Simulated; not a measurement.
# Ir(111) / 3 × (3 Pt(111), 3 Ir(111)) / Ir(111): do interface resistances add?

Do coherent reflections add up in Ir(111) / 3 × (3 Pt(111), 3 Ir(111)) / Ir(111)?

Main program and level: unnamed code; plane-wave DFT, PBE, PAW files; ballistic transport by layer matching (Landauer), zero bias.

Most raw output is cut from this account.

### 1. The structure

The cell holds 23 atoms: 14 Ir and 9 Pt. Its edges and angles: a = 2.715 Å, b = 2.715 Å, c = 52.319 Å, α = 88.5°, β = 91.5°, γ = 120.0°. It derives from Ir and Pt. Regions: lead, 8 atoms (8 Ir); films, 15 atoms (9 Pt and 6 Ir). The structure is stacked along c, and the current runs across the ab planes.

### 2. With 3 films

The film is laid into the lead at the lead's in-plane lattice, and the cell closes on the lead's own image. The mesh across the current, 30×30, is finer than the density's, because channels open and close sharply across the zone. Energies from -1 to 1 eV in steps of 0.036 eV cover the slope of the Fermi function at 300 K, so the program can form a conductance.

The input, input.yaml:

```yaml
crystal:
  lattice:
    - [2.7148657757, 0.0, 0.0]
    - [-1.3574328878, 2.3511427296, 0.0]
    - [-1.3574328878, 0.7837142432, 52.2958617315]
  atoms:
    - { symbol: Ir, position: [0.0070645444, 0.9929354556, 0.0211936332] }
    - { symbol: Ir, position: [0.3545269665, 0.6454730335, 0.0635808996] }
    - { symbol: Ir, position: [0.7019893887, 0.2980106113, 0.105968166] }
    - { symbol: Ir, position: [0.0494518108, 0.9505481892, 0.1483554324] }
    - { symbol: Pt, position: [0.3973789158, 0.6026210842, 0.1921367473] }
    - { symbol: Pt, position: [0.7457707036, 0.2542292964, 0.2373121107] }
    - { symbol: Pt, position: [0.0941624913, 0.9058375087, 0.282487474] }
    - { symbol: Ir, position: [0.4420895963, 0.5579104037, 0.3262687889] }
    - { symbol: Ir, position: [0.7895520184, 0.2104479816, 0.3686560553] }
    - { symbol: Ir, position: [0.1370144406, 0.8629855594, 0.4110433218] }
    - { symbol: Pt, position: [0.4849415455, 0.5150584545, 0.4548246366] }
    - { symbol: Pt, position: [0.8333333333, 0.1666666667, 0.5] }
    - { symbol: Pt, position: [0.1817251211, 0.8182748789, 0.5451753634] }
    - { symbol: Ir, position: [0.5296522261, 0.4703477739, 0.5889566782] }
    - { symbol: Ir, position: [0.8771146482, 0.1228853518, 0.6313439447] }
    - { symbol: Ir, position: [0.2245770704, 0.7754229296, 0.6737312111] }
    - { symbol: Pt, position: [0.5725041753, 0.4274958247, 0.717512526] }
    - { symbol: Pt, position: [0.9208959631, 0.0791040369, 0.7626878893] }
    - { symbol: Pt, position: [0.2692877509, 0.7307122491, 0.8078632527] }
    - { symbol: Ir, position: [0.6172148559, 0.3827851441, 0.8516445676] }
    - { symbol: Ir, position: [0.964677278, 0.035322722, 0.894031834] }
    - { symbol: Ir, position: [0.3121397001, 0.6878602999, 0.9364191004] }
    - { symbol: Ir, position: [0.6596021223, 0.3403978777, 0.9788063668] }
kpoints:
  mp_grid: { grid: [16, 16, 1] }
hamiltonian:
  xc: pbe
scf:
  occupations: { method: fermi_dirac, width: 0.1 }
output:
  transmission: { leads: [[0, 1]], kmesh: [30, 30], e_range: [-1.0, 1.0], de: 0.036 }
  write_potential: true
  write_density: true
  volumetric_format: npy
  elf: true
```

The run is started by

```console
$ dft run input.yaml --threads 4 --pin off --max-ram 8192MiB --backend cpu --events-out ev --progress --plain --runs-dir out
```

Elapsed: 9.6 min, on 4 threads of Arm Neoverse V2, shared host; peak memory 4.3 GiB.

Numbers from this step:

```
free energy                                                                : -279801.1971 eV
energy at zero smearing                                                    : -279800.7658 eV
Fermi energy                                                               : 24.87 eV
cell area                                                                  : 6.383 Å²
step of the lead's potential                                               : 15.3 meV
ballistic conductance of the lead                                          : 1.93e15 S/m²
estimated errors of the lead's conductance                                 : 0, 6.2, 0.1 % (band edges, k-mesh, distance from neutral)
lead conductance per cell                                                  : 1.588 G₀
conductance of the junction                                                : 9.15e14 S/m²
junction conductance per cell                                              : 0.7536 G₀
estimated errors of the junction's conductance                             : 0.2, 1.2, 5.6, 21.1, 0.3 % (energy step, band edges, k-mesh, leads' steps, distance from neutral)
area resistance that the stack adds (contact term taken off, spin by spin) : 0.5744 fΩ m²
```

Per spin. Table of transmission, zone mean by energy, zero at the Fermi level:

| energy (eV) | transmission, zone mean |
| --- | --- |
| -1.000 | 0.832 |
| -0.928 | 0.789 |
| -0.856 | 0.853 |
| -0.784 | 0.907 |
| -0.748 | 0.915 |
| -0.712 | 0.905 |
| -0.676 | 0.892 |
| -0.604 | 0.896 |
| -0.532 | 0.845 |
| -0.460 | 0.762 |
| -0.388 | 0.758 |
| -0.316 | 0.779 |
| -0.244 | 0.796 |
| -0.172 | 0.749 |
| -0.100 | 0.747 |
| -0.028 | 0.771 |
| 0.008 | 0.757 |
| 0.080 | 0.718 |
| 0.152 | 0.668 |
| 0.224 | 0.599 |
| 0.296 | 0.619 |
| 0.368 | 0.636 |
| 0.404 | 0.691 |
| 0.440 | 0.595 |
| 0.512 | 0.644 |
| 0.584 | 0.623 |
| 0.656 | 0.628 |
| 0.692 | 0.594 |
| 0.764 | 0.551 |
| 0.836 | 0.505 |
| 0.908 | 0.515 |
| 0.980 | 0.532 |

Per spin. Table of open channels, zone mean, lead by energy, zero at the Fermi level:

| energy (eV) | open channels, zone mean, lead |
| --- | --- |
| -1.000 | 1.56 |
| -0.928 | 1.48 |
| -0.856 | 1.48 |
| -0.784 | 1.43 |
| -0.712 | 1.47 |
| -0.676 | 1.51 |
| -0.604 | 1.53 |
| -0.532 | 1.55 |
| -0.460 | 1.55 |
| -0.388 | 1.47 |
| -0.316 | 1.45 |
| -0.244 | 1.51 |
| -0.172 | 1.55 |
| -0.100 | 1.59 |
| -0.028 | 1.58 |
| 0.008 | 1.58 |
| 0.080 | 1.62 |
| 0.152 | 1.66 |
| 0.224 | 1.64 |
| 0.296 | 1.66 |
| 0.368 | 1.71 |
| 0.440 | 1.76 |
| 0.512 | 1.86 |
| 0.584 | 2.03 |
| 0.656 | 2.07 |
| 0.692 | 2.02 |
| 0.764 | 1.95 |
| 0.836 | 1.84 |
| 0.908 | 1.74 |
| 0.980 | 1.56 |

Transmission over k1 and k2. At 0.0080 eV from the Fermi level.

Ten even steps from '0' (0.00) to '9' (1.57), each cell a mean:
```
468355666666546760004545545000
156363566666544652100101101000
555565665555556555555200000015
665367662222266763566620000016
566566666666666666566654100026
566660665566665566156655510016
666660665566656556623666663016
666660666666666666664266666002
355461666656655565666516545300
255466665656553266565566636332
668467665566650015666556676396
445364666556666115566556666546
100353562666656565665666626354
500066565156666666666666606656
660046666624665665566556606666
561003656663265556665556606666
562000255666566566666666656666
661000014666546666333336666456
661000000366556666444446666465
300000000000234553566666526344
200043443420007855566666656397
640266655664205661466655666326
```
Columns: k1 (b1) from -0.5 to 0.467; rows upwards: k2 (b2) from -0.5 to 0.467.

Open channels over k1 and k2. At 0.0080 eV from the Fermi level.

Ten even steps from '_' (0.00) to '@' (3.47), each cell a mean:
```
++++++::++--::::::::::::++--++++++++::::::::::::::::::::::++
======::++++==::::::::::++++========::::__..::::::::::__..::
====++++@@++--++########++--++@@++++++==::::::==::::==::::::
::::==++==++++++----------++++++++==++::::::::::::__::::::::
::::::====++++++++++++++++++++++++==++::::::::::::::==::::::
::::::::%%--++++++++++++++++++++++++--##--::::::::::--::::::
::::::::%%::++++++++++++++++++++++++++==**++::::::::::__..::
==::::::%%::++++++++++++++++++++++++++++====**::::::==....::
--==++++++--++++++++++++++++++++++++++++++++--++++++++::----
++====++==++++++++++++++++++++++++++++++++++++++==++++::++++
++++++--@@++++++++++++++++++++++++++++++++++++++++++@@::++++
++++++::++++==++++++++++++++++++++++++++++++++++++++++++--==
======::++++==++==++++++++++++++++++++++++++++++++====++++==
++::::::++------##--++++++++++++++++++++++++++++++::%%------
::::____::::::::::**====++++++++++++++++++++++++++::%%::::::
::::::..::::::::::::++**==++++++++++++++++++++++++::%%::::::
::::::::++::::::::::::--++++++++++++++++++++++++++++++--::::
::::::::::..::::::::::::++==++++++++==========++++++==++==::
==::::::==..::==::::::==++++++@@++--==********++--++@@++++==
--::____--::::--::____--------==++++++----------==++**------
++==::..::::::::::::..::::++++++====++::::::::::::==++::++++
++++==::==::::::::::::==::++++++++==--==::::::::::::++::++++
```
Columns: k1 (b1) from -0.5 to 0.467; rows upwards: k2 (b2) from -0.5 to 0.467.

Valence density in the ca plane at fractional y = 0.035, with atoms of Ir and Pt within 0.2 Å of it. It is the smooth field of the valence electrons, not physical close to the nuclei.

Ten even steps from '0' (0.2 e/Å³) to '9' (9.2 e/Å³), each cell a mean:
```
77410000000000000145310000000001100001220000
33100000000011100011100000000013420000000000
00000000000123200000000000000015631000000000
00000001000134200000000000000014520000000000
00000000000012100011100000000001100001321000
33100000000000000145410000000000000014762000
78410000000000000279720000000000000015983000
99610000000000000279720000000000000014762000
```
Columns run along c (16.0 Å, from fractional 0.02 to 0.32 of the cell), rows up along a (2.7 Å). Atoms in or near the plane, at fractional coordinates: Ir at (0.02, 0.01), Ir at (0.15, 0.05).

Electrostatic potential energy in the ca plane at fractional y = 0.035, with atoms of Ir and Pt within 0.2 Å of it. With pseudopotentials it is smooth inside the atoms' cores, unlike the true potential.

Ten even steps from '0' (-44 eV) to '9' (27 eV), each cell a mean:
```
00269999999988899621379999999987679986457999
33689988999865689866789998999963248999889999
77899877899743479998999988899851037999999999
99999876899632479999999988899962147999889999
87899987899854689865689999999986579986347999
33589998999987899621369999999999899972004899
00269999999999998400048999999999999961003899
00159999999999998400048999999999999972014899
```
Columns run along c (16.0 Å, from fractional 0.02 to 0.32 of the cell; values clipped at the 3rd and 97th percentile), rows up along a (2.7 Å). Atoms in or near the plane, at fractional coordinates: Ir at (0.02, 0.01), Ir at (0.15, 0.05).

ELF in the ca plane at fractional y = 0.035, with atoms of Ir and Pt within 0.2 Å of it. It is the smooth field of the valence electrons, not physical close to the nuclei.

Ten even steps from '0' (0.15) to '9' (0.68), each cell a mean:
```
99832333211122223489841222210124432224553112
77522222222245323234421122211247763112221112
33222233223378732223211122211258984112221011
33221233223378732223211122211257873111221112
23222233222356423234421122211134432224664222
77622222211222223489841222210012211137996222
99842322200122222698961222100001211148997322
76942322100122222697961222110011211137996222
```
Columns run along c (16.0 Å, from fractional 0.02 to 0.32 of the cell), rows up along a (2.7 Å). Atoms in or near the plane, at fractional coordinates: Ir at (0.02, 0.01), Ir at (0.15, 0.05).

The lead's potential steps by 15 meV from period to period, small in itself. The program estimates the junction's conductance to 5.6 % from the k-mesh, 0.3 % from the leads' distance from neutral and 21 % from their steps; more lead layers would test the latter.

By hand: 1/G − 1/G_lead = 1/0.9147 − 1/1.927 = 0.574 fΩ m² with G in 10¹⁵ S/m².

### 3. With 4 films, bilayers 4

The stack now holds 4 films; the k-mesh follows the cell, and the energies span -0.27 to 0.27 eV.

System of this step: Ir(111) / 4 × (3 Pt(111), 3 Ir(111)) / Ir(111). The cell holds 29 atoms: 17 Ir and 12 Pt. Cell: a = 2.715 Å, b = 2.715 Å, c = 66.052 Å, α = 88.8°, β = 91.2°, γ = 120.0°. It derives from Ir and Pt. Regions: lead, 8 atoms (8 Ir); films, 21 atoms (12 Pt and 9 Ir). The structure is stacked along c, and the current runs across the ab planes.

The input, input.yaml:

```yaml
crystal:
  lattice:
    - [2.7148657757, 0.0, 0.0]
    - [-1.3574328878, 2.3511427296, 0.0]
    - [-1.3574328878, 0.7837142432, 66.0333512694]
  atoms:
    - { symbol: Ir, position: [0.0055948461, 0.9944051539, 0.0167845383] }
    - { symbol: Ir, position: [0.3501178716, 0.6498821284, 0.0503536148] }
    - { symbol: Ir, position: [0.6946408971, 0.3053591029, 0.0839226914] }
    - { symbol: Ir, position: [0.0391639226, 0.9608360774, 0.1174917679] }
    - { symbol: Pt, position: [0.384054959, 0.615945041, 0.152164877] }
    - { symbol: Pt, position: [0.7293140062, 0.2706859938, 0.1879420185] }
    - { symbol: Pt, position: [0.0745730534, 0.9254269466, 0.2237191601] }
    - { symbol: Ir, position: [0.4194640897, 0.5805359103, 0.2583922691] }
[... 17 atom lines left out ...]
    - { symbol: Ir, position: [0.627502744, 0.372497256, 0.8825082321] }
    - { symbol: Ir, position: [0.9720257695, 0.0279742305, 0.9160773086] }
    - { symbol: Ir, position: [0.3165487951, 0.6834512049, 0.9496463852] }
    - { symbol: Ir, position: [0.6610718206, 0.3389281794, 0.9832154617] }
kpoints:
  mp_grid: { grid: [16, 16, 1] }
hamiltonian:
  xc: pbe
scf:
  occupations: { method: fermi_dirac, width: 0.1 }
output:
  transmission:
    leads: [[0, 1]]
    kmesh: [30, 30]
    e_range: [-0.27, 0.27]
    de: 0.036
  write_potential: true
  write_density: true
  volumetric_format: npy
```

Elapsed: 8.7 min, on 4 threads; peak memory 6.5 GiB.

This step gave:

```
free energy                                                                : -353176.0800 eV
energy at zero smearing                                                    : -353175.5347 eV
Fermi energy                                                               : 24.82 eV
conductance of the junction                                                : 8.97e14 S/m²
junction conductance per cell                                              : 0.7393 G₀
estimated errors of the junction's conductance                             : 0.3, 2.3, 5.9, 19.1, 0.2 % (energy step, band edges, k-mesh, leads' steps, distance from neutral)
area resistance that the stack adds (contact term taken off, spin by spin) : 0.5955 fΩ m²
```

Per spin. Table of transmission, zone mean by energy, zero at the Fermi level:

| energy (eV) | transmission, zone mean |
| --- | --- |
| -0.270 | 0.792 |
| -0.234 | 0.752 |
| -0.198 | 0.730 |
| -0.162 | 0.731 |
| -0.126 | 0.729 |
| -0.090 | 0.736 |
| -0.054 | 0.737 |
| -0.018 | 0.757 |
| 0.018 | 0.731 |
| 0.054 | 0.742 |
| 0.090 | 0.699 |
| 0.126 | 0.681 |
| 0.162 | 0.666 |
| 0.198 | 0.626 |
| 0.234 | 0.549 |
| 0.270 | 0.568 |

The conductance of the junction is 9.0e14 S/m², 1.9 % under the 9.1e14 S/m² of the last finished run, within the error estimates, leads' steps apart, of 5.6 and 5.9 %. The estimate from the leads' steps, 19 %, is larger still.

### 4. With 5 films, bilayers 5

The stack now holds 5 films; the k-mesh follows the cell, and the energies span -0.27 to 0.27 eV.

System of this step: Ir(111) / 5 × (3 Pt(111), 3 Ir(111)) / Ir(111). The cell holds 35 atoms: 20 Ir and 15 Pt. Its edges and angles: a = 2.715 Å, b = 2.715 Å, c = 79.786 Å, α = 89.0°, β = 91.0°, γ = 120.0°. It derives from Ir and Pt. Regions: lead, 8 atoms (8 Ir); films, 27 atoms (15 Pt and 12 Ir). The structure is stacked along c, and the current runs across the ab planes.

The input, input.yaml:

```yaml
crystal:
  lattice:
    - [2.7148657757, 0.0, 0.0]
    - [-1.3574328878, 2.3511427296, 0.0]
    - [-1.3574328878, 0.7837142432, 79.7708408074]
  atoms:
    - { symbol: Ir, position: [0.0046313469, 0.9953686531, 0.0138940407] }
    - { symbol: Ir, position: [0.3472273741, 0.6527726259, 0.0416821222] }
    - { symbol: Ir, position: [0.6898234012, 0.3101765988, 0.0694702037] }
    - { symbol: Ir, position: [0.0324194284, 0.9675805716, 0.0972582852] }
    - { symbol: Pt, position: [0.3753200905, 0.6246799095, 0.1259602716] }
    - { symbol: Pt, position: [0.7185253876, 0.2814746124, 0.1555761629] }
    - { symbol: Pt, position: [0.0617306848, 0.9382693152, 0.1851920543] }
    - { symbol: Ir, position: [0.4046313469, 0.5953686531, 0.2138940407] }
[... 23 atom lines left out ...]
    - { symbol: Ir, position: [0.6342472383, 0.3657527617, 0.9027417148] }
    - { symbol: Ir, position: [0.9768432654, 0.0231567346, 0.9305297963] }
    - { symbol: Ir, position: [0.3194392926, 0.6805607074, 0.9583178778] }
    - { symbol: Ir, position: [0.6620353198, 0.3379646802, 0.9861059593] }
kpoints:
  mp_grid: { grid: [16, 16, 1] }
hamiltonian:
  xc: pbe
scf:
  occupations: { method: fermi_dirac, width: 0.1 }
output:
  transmission:
    leads: [[0, 1]]
    kmesh: [30, 30]
    e_range: [-0.27, 0.27]
    de: 0.036
  write_potential: true
  write_density: true
  volumetric_format: npy
```

Elapsed: 14 min, on 4 threads; peak memory 6.8 GiB; 48 min of CPU time.

This step gave:

| Property | Result |
| --- | --- |
| free energy | -426550.9628 eV |
| energy at zero smearing | -426550.3039 eV |
| Fermi energy | 24.78 eV |
| step of the lead's potential | 15.4 meV |
| conductance of the junction | 8.87e14 S/m² |
| junction conductance per cell | 0.7308 G₀ |
| estimated errors of the junction's conductance | 0.3, 3.3, 5.7, 20.1, 0.4 % (energy step, band edges, k-mesh, leads' steps, distance from neutral) |
| area resistance that the stack adds (contact term taken off, spin by spin) | 0.6083 fΩ m² |

Per spin. Table of transmission, zone mean by energy, zero at the Fermi level:

| energy (eV) | transmission, zone mean |
| --- | --- |
| -0.270 | 0.765 |
| -0.234 | 0.736 |
| -0.198 | 0.701 |
| -0.162 | 0.716 |
| -0.126 | 0.715 |
| -0.090 | 0.750 |
| -0.054 | 0.758 |
| -0.018 | 0.731 |
| 0.018 | 0.724 |
| 0.054 | 0.721 |
| 0.090 | 0.684 |
| 0.126 | 0.668 |
| 0.162 | 0.647 |
| 0.198 | 0.648 |
| 0.234 | 0.539 |
| 0.270 | 0.579 |

The conductance of the junction is 8.9e14 S/m², 1.1 % under the 9.0e14 S/m² of the last finished run, within the error estimates, leads' steps apart, of 5.9 and 5.7 %. The estimate from the leads' steps, 20 %, is larger still.

### 5. All levels side by side

Times are for 4 threads of Arm Neoverse V2, shared host. The runs compared:

| no. | bilayers | area resistance that the stack adds (contact term taken off, spin by spin) (fΩ m²) | conductance of the junction (S/m²) | time | memory (GiB) |
| --- | --- | --- | --- | --- | --- |
| 1 | 3 | 0.5744 | 9.15e14 | 9.6 min | 4.3 |
| 2 | 4 | 0.5955 | 8.97e14 | 8.7 min | 6.5 |
| 3 | 5 | 0.6083 | 8.87e14 | 14 min | 6.8 |

### 6. With 4 films

A repeat with other settings, which the program refuses.

This step: plane-wave DFT, PBE, PAW files; ballistic transport by layer matching (Landauer), zero bias; changed: kpoints.mp_grid.grid = [24, 24, 1], hamiltonian.hubbard = {"sites": [{"species": "Ir", "l": "d", "u_eff": 4.0}], "double_counting": "fll"}, magnetization = {"spin_polarized": true}.

System of this step: Ir(111) / 4 × (3 Pt(111), 3 Ir(111)) / Ir(111). The cell holds 29 atoms: 17 Ir and 12 Pt. Its edges and angles: a = 2.715 Å, b = 2.715 Å, c = 66.052 Å, α = 88.8°, β = 91.2°, γ = 120.0°. It derives from Ir and Pt. Regions: lead, 8 atoms (8 Ir); films, 21 atoms (12 Pt and 9 Ir). The structure is stacked along c, and the current runs across the ab planes.

The input, input.yaml:

```yaml
crystal:
  lattice:
    - [2.7148657757, 0.0, 0.0]
    - [-1.3574328878, 2.3511427296, 0.0]
    - [-1.3574328878, 0.7837142432, 66.0333512694]
  atoms:
    - { symbol: Ir, position: [0.0055948461, 0.9944051539, 0.0167845383], spin: 3.0 }
    - { symbol: Ir, position: [0.3501178716, 0.6498821284, 0.0503536148], spin: 3.0 }
    - { symbol: Ir, position: [0.6946408971, 0.3053591029, 0.0839226914], spin: 1.0 }
    - { symbol: Ir, position: [0.0391639226, 0.9608360774, 0.1174917679], spin: 2.0 }
    - { symbol: Pt, position: [0.384054959, 0.615945041, 0.152164877], spin: 1.0 }
    - { symbol: Pt, position: [0.7293140062, 0.2706859938, 0.1879420185], spin: 2.0 }
    - { symbol: Pt, position: [0.0745730534, 0.9254269466, 0.2237191601], spin: 1.0 }
    - { symbol: Ir, position: [0.4194640897, 0.5805359103, 0.2583922691], spin: 3.0 }
[... 17 atom lines left out ...]
    - { symbol: Ir, position: [0.627502744, 0.372497256, 0.8825082321], spin: 2.0 }
    - { symbol: Ir, position: [0.9720257695, 0.0279742305, 0.9160773086], spin: 1.0 }
    - { symbol: Ir, position: [0.3165487951, 0.6834512049, 0.9496463852], spin: 2.0 }
    - { symbol: Ir, position: [0.6610718206, 0.3389281794, 0.9832154617], spin: 3.0 }
kpoints:
  mp_grid: { grid: [24, 24, 1] }
hamiltonian:
  xc: pbe
  hubbard: { sites: [{ species: Ir, l: d, u_eff: 4.0 }], double_counting: fll }
scf:
  occupations: { method: fermi_dirac, width: 0.1 }
output:
  transmission:
    leads: [[0, 1]]
    kmesh: [30, 30]
    e_range: [-0.27, 0.27]
    de: 0.036
  write_potential: true
  write_density: true
  volumetric_format: npy
magnetization:
  spin_polarized: true
```

Wall time 44 s (4 threads); peak memory 6.3 GiB.

The program refused the input before any cycle.

The program's message: “Error: memory limit exceeded: the `cold-start seed` phase needs 19.22 GiB against the run's memory maximum of 8.00 GiB; largest carriers: wavefunctions 13.03 GiB, hubbard atomic tables 5.59 GiB, unmod …”

### 7. Outcome

```json
{
  "area resistance, 3 films": "0.574 fΩ m²",
  "area resistance, 4 films": "0.595 fΩ m²",
  "area resistance, 5 films": "0.608 fΩ m²"
}
```

The stack adds 0.57 fΩ m² with 3 films and 0.61 fΩ m² with 5. From 4 films on no step exceeds the two runs' error estimates together, so further interfaces add little that these runs resolve. Atoms sit on ideal sites and aren't relaxed. Spin-orbit coupling is left out, which matters for Ir and Pt. The program's estimate of the error from the leads' steps alone runs to 21 %, although the steps are small; only longer leads would test it. Pt(111) is compressed by 2.1 % in plane to fit Ir(111), at its own atomic volume.

[Logs are printed without paths, hosts, clocks, repeated set-up lines and the standing remarks that a program may print on its own settings, such as how far it seeks lower states.]

[Hosts, paths, dates, database ids (printed as entryN), source tags and the programs' standing remarks are cut or masked in the printed files.]
